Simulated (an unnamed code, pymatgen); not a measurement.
# Powder pattern of TiMn

Space group P2_13 (no. 198), a = 4.8391 Å.

```csv
site,atom,x,y,z
4a,Mn,0.1508,0.1508,0.1508
4a,Ti,0.8451,0.8451,0.8451
```

A made-up structure: cell and coordinates come from a PBE relaxation of a made-up starting structure.

Q: Which lines appear with Cu Kα1 X-rays, λ = 1.54056 Å between 0° and 75°, and how strong are they (lines of intensity 0.5 or more; isotropic B of 0.6 Å² (Mn) and 0.55 Å² (Ti))?

| 2θ (°) | d (Å) | I | hkl |
| --- | --- | --- | --- |
| 26.019 | 3.4218 | 1.2 | 110 |
| 32.008 | 2.7939 | 9.2 | 111 |
| 37.127 | 2.4196 | 14.0 | 200 |
| 41.701 | 2.1641 | 100.0 | 210 |
| 45.897 | 1.9756 | 47.9 | 211 |
| 53.516 | 1.7109 | 1.0 | 220 |
| 57.049 | 1.6130 | 8.0 | 221, 300 |
| 63.731 | 1.4591 | 8.0 | 311 |
| 70.048 | 1.3421 | 1.9 | 302 |
| 73.109 | 1.2933 | 27.6 | 312 |

The strongest lines are 210 at 41.70°, 211 at 45.90° and 312 at 73.11°. These are simulated lines (pymatgen; kinematic powder X-ray diffraction, neutral independent atoms without anomalous dispersion, Lorentz-polarisation factor of an unpolarised beam without monochromator). In this Laue class inequivalent planes fall at the same angle; a line is named by one strong member, which may differ between radiations.

Intensity goes as |F|² × multiplicity × Lorentz-polarisation factor, with F = Σ f exp(−B s²) × Σ exp 2πi(hx + ky + lz) over the elements, s = sin θ/λ (f in electrons):

| hkl | s (Å⁻¹) | Mn: f·T × phase sum | Ti: f·T × phase sum | abs F | m | LP | I |
| --- | --- | --- | --- | --- | --- | --- | --- |
| 210 | 0.231 | 17.40 × (-3.08) | 14.65 × (-3.08) | 98.6 | 12 | 13.2 | 100.0 |
| 111 | 0.179 | 19.38 × (0.80-2.14i) | 16.42 × (0.71+2.26i) | 27.5 | 8 | 23.5 | 9.3 |
| 200 | 0.207 | 18.32 × (-1.27) | 15.47 × (-1.47) | 46.0 | 6 | 17.0 | 14.1 |

For 210, |F| is 77 % of what all atoms in phase would give; for 111 it is 19 %.

Predict the lines for neutrons of λ = 1.494 Å, 5° to 85° (lines of intensity 1 or more), with no thermal factor.

| 2θ (°) | d (Å) | I | hkl |
| --- | --- | --- | --- |
| 31.016 | 2.7939 | 6.5 | 111 |
| 35.966 | 2.4196 | 12.1 | 200 |
| 40.385 | 2.1641 | 100.0 | 210 |
| 44.434 | 1.9756 | 55.5 | 211 |
| 51.776 | 1.7109 | 1.5 | 220 |
| 55.174 | 1.6130 | 13.7 | 221, 300 |
| 61.591 | 1.4591 | 17.0 | 311 |
| 67.639 | 1.3421 | 4.5 | 302 |
| 70.562 | 1.2933 | 79.1 | 312 |
| 76.263 | 1.2098 | 18.4 | 400 |
| 79.058 | 1.1737 | 17.5 | 410, 322 |
| 81.827 | 1.1406 | 10.8 | 411, 330 |
| 84.577 | 1.1102 | 32.1 | 331 |

The strongest lines are 210 at 40.38°, 312 at 70.56° and 211 at 44.43°. These are simulated lines (pymatgen; kinematic powder neutron diffraction, constant wavelength, bound coherent scattering lengths of natural elements, Lorentz factor 1/(sin² θ cos θ), nuclear scattering alone). In this Laue class inequivalent planes fall at the same angle; a line is named by one strong member, which may differ between radiations.

Scattering powers: Mn Z = 25, b = -3.73 fm and Ti Z = 22, b = -3.438 fm. Mn and Ti scatter neutrons with a negative length.

Run times and hardware (TiMn), all on 4 threads of Intel Xeon 6975P-C (Granite Rapids), shared host:

| program | run | level | atoms | k-mesh | cutoff | wall time |
| --- | --- | --- | --- | --- | --- | --- |
| pymatgen | X-ray powder pattern | – | – | – | – | 1.2 s |
| pymatgen | neutron powder pattern | – | – | – | – | 1 s |
| unnamed code | cell relaxation | PBE, spin-polarised | 8 | 6×6×6 | 420 eV | 33 s |

[Logs are printed without paths, hosts, clocks, repeated set-up lines and the standing remarks that a program may print on its own settings, such as how far it seeks lower states.]

[A formula made up here can match a known compound.]
